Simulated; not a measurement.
# The MXene Cr3C2 with S ends: bands and core levels, part 2 of 3

Wanted: the XPS lines and the band structure of the MXene Cr3C2 with S ends.

DFT, PBEsol, plane-wave PAW, default files, scalar-relativistic.

So far, work function, upper face (eV): step 2 (relaxing the atoms) 5.08.

## 3. Layer-resolved bands, DOS and potential (continued)

Maxima picked by a test of local sharpness, so broad peaks and shoulders can be missing; peaks within 0.45 eV of a curve's cut are left out. Valence peaks, by row:

```
photon energy (eV)  binding energy (eV)  height (% of the maximum within 13 eV)  main shell  its share (%)
              21.2                 5.75                                   63.16        C 2p          49.41
              21.2                  4.4                                     100       Cr 3d          45.96
              21.2                 0.25                                   72.72       Cr 3d          83.32
               150                12.75                                   17.52        S 3s           48.1
               150                 11.4                                   21.88       Cr 3d          46.78
               150                  5.7                                    46.8       Cr 3d          64.83
               150                 4.35                                   90.32       Cr 3d          80.02
               150                 0.25                                     100       Cr 3d          94.86
               600                 12.9                                   47.93        S 3s          73.43
               600                11.45                                   39.35        C 2s          49.82
               600                 5.75                                   59.05       Cr 3d             48
               600                 4.35                                     100       Cr 3d          67.97
               600                 0.25                                   98.87       Cr 3d          90.27
              1487                12.95                                     100        S 3s          84.75
              1487                  5.8                                    57.4        S 3p          49.25
              1487                  4.3                                   83.75       Cr 3d          52.26
              1487                    3                                   83.88        S 3p          53.48
              1487                 0.25                                   69.51       Cr 3d          82.87
              5950                12.95                                     100        S 3s          90.68
              5950                  5.9                                   21.13        S 3p          41.11
              5950                    3                                   30.41        S 3p           45.3
              5950                 0.25                                   11.72       Cr 3d          56.12
```

From the Fermi level. Planar mean, electrostatic potential against z:

```
z (Å)  planar mean, electrostatic potential (eV)
  0.0                                       5.09
  0.5                                       5.09
  1.0                                       5.09
  1.5                                       5.09
  2.0                                       5.09
  2.5                                       5.09
  3.0                                       5.09
  3.5                                       5.09
  4.0                                       5.08
  4.5                                       5.08
  5.0                                       5.07
  5.5                                       5.01
  6.0                                       4.72
  6.5                                       3.24
  7.0                                      -3.63
  7.5                                      -10.5
  8.0                                      -9.52
  8.5                                      -7.59
  9.0                                      -13.0
  9.5                                      -12.2
 10.0                                      -10.8
 10.5                                      -10.3
 11.0                                      -11.4
 11.5                                      -13.2
 12.0                                      -10.0
 12.5                                      -11.2
 13.0                                      -10.8
 13.5                                      -13.3
 14.0                                      -11.3
 14.5                                      -6.85
 15.0                                      -10.6
 15.5                                      -8.98
 16.0                                      0.229
 16.5                                       4.12
 17.0                                       4.89
 17.5                                       5.05
 18.0                                       5.08
 18.5                                       5.08
 19.0                                       5.09
 19.5                                       5.09
 20.0                                       5.09
 20.5                                       5.09
 21.0                                       5.09
 21.5                                       5.09
 22.0                                       5.09
 22.5                                       5.09
```

The intensity has structure finer than the step of the table below, so its rows give means over 1 eV, whole bins alone (the curve runs from -17.5 to 1.43 eV). Peaks (eV: height): S K-beta -3.0: 100.0; S K-beta, E along x -6.0: 71.2, -2.8: 72.3; S K-beta, E along y -6.0: 71.2, -2.8: 72.3; S K-beta, E along z -3.1: 159; S L2,3 -13.0: 99.9.

Shapes are the site's partial DOS without matrix elements, which overweights lines from ligand s bands. Intensity against emission energy less the core level's binding energy, zero at the Fermi level; means over each step; 7 of 10 lines; values in % of the unpolarised maximum:

```
emission energy less the core level's binding energy (eV)  S K-beta  S K-beta, E along x  S K-beta, E along y  S K-beta, E along z  S L2,3  Cr L-alpha    C K
                                                      -16      1.41                 1.62                 1.62                0.990    17.4       0.781  0.454
                                                      -15      2.59                 3.11                 3.11                 1.55    41.5        1.43  0.808
                                                      -14      3.83                 4.58                 4.58                 2.32    68.3        2.93   1.37
                                                      -13      3.95                 4.37                 4.37                 3.10    93.7        5.63   2.20
                                                      -12      3.10                 3.11                 3.11                 3.06    47.2        8.76   2.82
                                                      -11      2.91                 2.96                 2.96                 2.81    15.6        9.59   2.35
                                                      -10      3.48                 3.71                 3.71                 3.02    6.23        3.88   1.76
                                                       -9      5.78                 6.44                 6.44                 4.47    3.57        3.21   2.86
                                                       -8      14.0                 16.5                 16.5                 9.06    3.09        6.78   9.71
                                                       -7      36.9                 44.5                 44.5                 21.5    4.94        17.6   30.3
                                                       -6      62.7                 68.7                 68.7                 50.8    7.30        32.9   66.2
                                                       -5      65.9                 61.6                 61.6                 74.3    6.45        55.5   77.5
                                                       -4      79.5                 61.2                 61.2                  116    9.58        73.9   77.9
                                                       -3      95.7                 69.5                 69.5                  148    12.8        52.2   32.3
                                                       -2      65.6                 62.1                 62.1                 72.7    4.29        46.6   12.7
                                                       -1      35.9                 37.7                 37.7                 31.9    1.32        63.1   17.7
                                                        0      16.9                 17.2                 17.2                 15.6    1.06        62.6   11.6
```

Sums over each group's atoms; left-over states aren't shared out by site. Site centres, by row:

```
       group  element  shell  occupied states  centre of occupied part (eV)  centre up to the window's top (eV)
     layer 1        S     3s            1.774                        -12.35                              -12.07
     layer 1        S     3p            4.209                        -4.197                              -3.288
     layer 2       Cr     4s              0.4                        -11.83                              -10.89
     layer 2       Cr     3d            5.116                        -3.669                              -2.063
     layer 3        C     2s            1.305                        -11.09                              -10.84
     layer 3        C     2p             3.19                        -4.801                              -4.056
 inner group       Cr     4s           0.3494                        -11.36                              -10.37
 inner group       Cr     3d            5.012                        -3.704                              -2.146
 inner group        C     2s            1.305                        -11.09                              -10.84
 inner group        C     2p             3.19                        -4.801                              -4.056
other layers       Cr     4s              0.4                        -11.83                              -10.89
other layers       Cr     3d            5.116                        -3.669                              -2.063
other layers        S     3s            1.774                        -12.35                              -12.07
other layers        S     3p            4.209                        -4.197                              -3.288
```

Recipe: projected DOS times atomic cross section and asymmetry factor (linear light, 54.7° from the polarisation), occupied states only, Fermi edge at 20 K, a Lorentzian width of 0.05 eV growing by 0.08 eV per eV of binding energy, and a resolution of 0.45 eV. Each atom is damped by exp[−depth/(λ cos θ)], θ = 45° from the normal, λ from the universal curve. Curves are cut 10 eV under the photon energy, above any shell that the free atom's threshold puts out of reach, or at the lower edge of the window: 11.2 eV at 21.2 eV, 17.5 eV at 150 eV, 17.5 eV at 600 eV, 17.5 eV at 1486.7 eV and 17.5 eV at 5950 eV. A star in tables and legends marks shells that hold the states left over by the projection (0.8 % of the filled ones), a stand-in for orbitals that the files don't project on. Matrix elements of the solid and inelastic losses aren't modelled, nor non-dipole terms, which matter above 3 keV.

How the area divides among the shells (%):

```
shell  21.2 eV  150 eV  600 eV  1486.7 eV  5950 eV
 S 3s      0.0     6.0    18.0       37.3     68.3
 S 3p     18.2    15.3    23.1       23.2     12.2
Cr 4s      0.0     0.2     1.0        2.4      6.3
Cr 3d     49.9    71.1    49.5       27.7      5.4
 C 2s      0.8     4.3     6.9        8.5      7.5
 C 2p     31.0     2.9     1.3        0.7      0.1
```

Cross sections used, in Mb an electron:

```
shell  21.2 eV  150 eV  600 eV  1486.7 eV  5950 eV
 S 3s        -   0.067  0.0063     9.8e-4   3.4e-5
 S 3p      1.1   0.071  0.0034     2.5e-4   2.5e-6
Cr 4s    0.055   0.010  0.0011     2.0e-4   9.6e-6
Cr 3d      1.9    0.23  0.0042     1.7e-4   6.2e-7
 C 2s     0.58   0.084  0.0035     3.1e-4   5.1e-6
 C 2p      2.7   0.024  2.7e-4     9.8e-6   4.0e-8
```

Regions along c: top from 13.1 to 19.2 Å, middle from 9.7 to 13.1 Å.

States with weight above 0.08 nearest the zero at K of the zone, within the window kept, -8.0 to 1.9 eV (levels that the program groups as degenerate share a row):

```
E (eV)  weight, total  weight, top  weight, middle  spin
 -0.35           1.00         0.04            0.93    up
 -0.30           2.00         0.60            0.80    up
  0.17           2.00         0.71            0.57  down
  0.19           2.00         0.87            0.26    up
  0.42           1.00         0.42            0.15    up
  0.45           1.00         0.23            0.54  down
  0.54           1.00         0.44            0.11    up
  0.58           2.00         0.87            0.25  down
  0.87           1.00         0.45            0.11  down
  0.97           2.00         0.42            1.16    up
```

States with weight above 0.08 nearest the zero at Γ of the zone, within the window kept, -8.0 to 1.9 eV (levels that the program groups as degenerate share a row):

```
E (eV)  weight, total  weight, top  weight, middle  spin
 -1.49           2.00         0.60            0.81  down
 -1.08           2.00         0.57            0.86  down
 -1.00           1.00         0.28            0.43  down
 -0.92           2.00         0.89            0.22    up
 -0.56           2.00         0.89            0.21  down
 -0.17           2.00         0.53            0.93    up
  0.58           2.00         0.37            1.26  down
  1.10           2.00         0.69            0.62  down
  1.15           2.00         0.69            0.63    up
  1.55           1.00         0.20            0.60    up
```

The largest force component on a free atom is 0.007 eV/Å, so the atoms are at rest for these settings too. At the Fermi level the DOS is 6.95 states/eV a cell, and on the broadened curves Cr 3d holds 84 % of the total there.

## 4. Core levels by total-energy differences

System of this step: Cr3C2S2. The cell holds 28 atoms: 8 S, 12 Cr and 8 C. Its edges and angles: a = 5.828 Å, b = 5.828 Å, c = 22.800 Å, α = 90.0°, β = 90.0°, γ = 120.0°. It derives from Cr3C2. How the cell was made: MXene sheet; termination: S; lattice typed at the start. Regions: L1, 4 atoms (4 S); L2, 4 atoms (4 Cr); L3, 4 atoms (4 C); in, 8 atoms (4 Cr and 4 C); rest, 8 atoms (4 Cr and 4 S). Vacuum lies along c.

Core levels are what XPS measures. Each chosen atom gets a core hole in a self-consistent pass of its own, in a cell repeated 2×2×1 to part the hole from its images.

input.yaml

```yaml
crystal:
  lattice:
    - [5.8284375268, 0.0, 0.0]
    - [-2.9142187634, 5.0475749626, 0.0]
    - [0.0, 0.0, 22.8]
  atoms:
    - { symbol: S, position: [0.3333333333, 0.1666666667, 0.6660056064] }
    - { symbol: S, position: [0.3333333333, 0.6666666667, 0.6660056064] }
    - { symbol: S, position: [0.8333333333, 0.1666666667, 0.6660056064] }
    - { symbol: S, position: [0.8333333333, 0.6666666667, 0.6660056064] }
    - { symbol: Cr, position: [0.1666666667, 0.3333333333, 0.5982084168], spin: 3.0 }
    - { symbol: Cr, position: [0.1666666667, 0.8333333333, 0.5982084168], spin: 3.0 }
    - { symbol: Cr, position: [0.6666666667, 0.3333333333, 0.5982084168], spin: 3.0 }
    - { symbol: Cr, position: [0.6666666667, 0.8333333333, 0.5982084168], spin: 3.0 }
[... 16 atom lines left out ...]
    - { symbol: S, position: [0.3333333333, 0.1666666667, 0.3339943936] }
    - { symbol: S, position: [0.3333333333, 0.6666666667, 0.3339943936] }
    - { symbol: S, position: [0.8333333333, 0.1666666667, 0.3339943936] }
    - { symbol: S, position: [0.8333333333, 0.6666666667, 0.3339943936] }
magnetization:
  spin_polarized: true
kpoints:
  mp_grid: { grid: [6, 6, 1] }
scf:
  occupations: { method: fermi_dirac, width: 0.05 }
  n_extra_bands: 8
hamiltonian:
  xc: pbesol
  pseudopotentials: { kind: paw }
output:
  forces: true
  write_potential: true
  volumetric_format: []
  core_levels: { shells: { Cr: "2p", C: "1s", S: "2p" }, counted_from: fermi_level }
```

Run with:

```bash
$ dft run input.yaml --threads 4 --pin off --max-ram 12288MiB --backend cpu --events-out ev --progress --plain --runs-dir out
```

The job ended after 0.11 s (4 threads of Arm Neoverse V1, shared host; peak memory 0.087 GiB).

The input was rejected at the start.

The program's message: “Error: inconsistent input (scf.n_extra_bands): n_bands = 132 cannot host the net starting moment |Σ_I m_I| = 36.0000 μB: with N_el = 248 the majority spin channel must hold (N_el + |M|)/2 = 142.0000 e …”

(Continued in part 3 of 3.)

[Logs are printed without paths, hosts, clocks, repeated set-up lines and the standing remarks that a program may print on its own settings, such as how far it seeks lower states.]

[Hosts, paths, dates, database ids (printed as entryN), source tags and the programs' standing remarks are cut or masked in the printed files.]

[Maps of the electrostatic potential energy from the program leave out the sawtooth potential of an applied field or a dipole correction, so their vacuum need not be flat; work functions include it.]
